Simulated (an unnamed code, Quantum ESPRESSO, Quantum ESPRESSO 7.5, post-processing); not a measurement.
## Rh(100), 5 layers, one monolayer of S on top sites: vacuum level and surface dipole

How much energy does it take to lift an electron out of Rh(100), 5 layers, one monolayer of S on top sites, and how far do the settings matter?

Calculated with Quantum ESPRESSO 7.5; plane-wave DFT, PBE, GBRV ultrasoft pseudopotentials (geometry and cross-check by the unnamed code with PAW datasets; geometry under PBE).

**1. The starting structure**

The cell holds 6 atoms: 5 Rh and 1 S. Cell: a = 2.687 Å, b = 2.687 Å, c = 26.600 Å, α = 90.0°, β = 90.0°, γ = 90.0°. It derives from Rh. Vacuum lies along c.

This run has no spin polarisation although its electron count is odd. A spin-polarised state was not tried and may lie lower.

**2. Relaxation with the unnamed code**

The geometry comes first, from a plane-wave PAW code, so that the later runs on this slab share one structure.

input.yaml

```yaml
crystal:
  lattice:
    - [2.6870057685, 0.0, 0.0]
    - [0.0, 2.6870057685, 0.0]
    - [0.0, 0.0, 26.6]
  atoms:
    - { symbol: Rh, position: [0.0, 0.0, 0.3120300752] }
    - { symbol: Rh, position: [0.5, 0.5, 0.3834586466] }
    - { symbol: Rh, position: [0.0, 0.0, 0.454887218] }
    - { symbol: Rh, position: [0.5, 0.5, 0.5263157895] }
    - { symbol: Rh, position: [0.0, 0.0, 0.5977443609] }
    - { symbol: S, position: [0.0, 0.0, 0.6906015038] }
kpoints:
  mp_grid: { grid: [10, 10, 1] }
hamiltonian:
  xc: pbe
scf:
  occupations: { method: fermi_dirac, width: 0.1 }
  convergence: { dr2_threshold: 1.0e-08 }
efield:
  axis: 3
  dipole_correction: true
  ramp_position: 0.97
  ramp_width: 0.04
relax:
  f_tol: 0.01
  constraints: [{ sites: [0, 1, 2] }]
output:
  write_potential: true
  write_density: true
  volumetric_format: npy
```

Command:

```bash
$ dft run input.yaml --threads 4 --pin off --max-ram 8192MiB --backend cpu --events-out ev --progress --plain --runs-dir out
```

The runs that follow: self-consistent run; potential by pp.x; macroscopic average; density by pp.x; projections on atomic orbitals; self-consistent run: open boundaries by the effective screening medium; self-consistent run: PBEsol, GBRV ultrasoft; self-consistent run: Wu-Cohen, GBRV ultrasoft; SCF with pw.x: PW91, GBRV ultrasoft; all levels side by side; SCF with pw.x, with ATOMIC_POSITIONS = about z = c/2; A check by hand. Settings of the main run: tefield on, dipfield on, cutoff 40 Ry, smearing, Marzari-Vanderbilt smearing, smearing width 0.02 Ry, edir 3, emaxpos 0.97, eopreg 0.04, eamp 0 Hartree a.u., SCF threshold 1.00e-7 Ry, gbrv-pbe-1.5 potentials, 10×10×1 k-mesh, mpi ranks 4, pools 4, omp threads 1.

Q: Predict the work function of the covered face, PBE, GBRV; work function of the bare face, PBE, GBRV; covered face by ESM; and covered face by the unnamed code.

At the first level (PBE, GBRV ultrasoft) the work function comes to 5.11 eV on the upper face and 5.09 eV on the lower. The S layer ends 2.21 Å above the top metal plane and leaves the work function within 0.05 eV of the bare face. This is the step −180.95 p/A = +0.03 eV of the slab's dipole p = -0.001083 e Å, which the dipole correction builds in. The bare face is held at bulk positions, so it is no relaxed clean surface.

| Quantity | Value |
| --- | --- |
| work function of the covered face, PBE, GBRV | 5.11 eV |
| work function of the bare face, PBE, GBRV | 5.09 eV |
| covered face by ESM | 5.11 eV |
| dipole along the normal | -0.00108 e·Å |
| covered face by the unnamed code | 5.11 eV |

ESM differs from the periodic treatment by +0 meV on the upper face and +1 meV on the lower. Over the levels tried the upper face spans 5.11 eV (unnamed-code PBE PAW, sawtooth) to 5.17 eV (QE PBEsol GBRV ultrasoft, ESM bc1). Quantum ESPRESSO and the unnamed code give 5.11 and 5.11 eV for the upper face, which agree. The unnamed code ran with Fermi-Dirac smearing of 0.1 eV against cold smearing of 0.02 Ry, which alone can move a level by some tens of meV. With 10×10 points and so few layers the values hold to some 0.05 to 0.1 eV. The slab is cut at a tabulated measured bulk lattice constant, given to two decimals. A full 1×1 monolayer may not be the stable structure at this coverage.

Wall times in the study that this comes from, which may hold more runs than are used here (Rh5S, 6 atoms), on shared hosts:

| program | run | level | k-mesh | cutoff | hardware | runs | wall time |
| --- | --- | --- | --- | --- | --- | --- | --- |
| unnamed code | relaxation of atoms | PBE | 10×10×1 | 420 eV | 4 threads of Arm Neoverse V2 | 1 | 26 s |

Each time is that of one step. Some steps read the files of earlier runs, which need not all be listed here.

[Logs are printed without paths, hosts, clocks, repeated set-up lines and the standing remarks that a program may print on its own settings, such as how far it seeks lower states.]

[Hosts, paths, dates, database ids (printed as entryN), source tags and the programs' standing remarks are cut or masked in the printed files.]

[Maps of the electrostatic potential energy from the unnamed code leave out the sawtooth potential of an applied field or a dipole correction, so their vacuum need not be flat; planar profiles and work functions include it.]
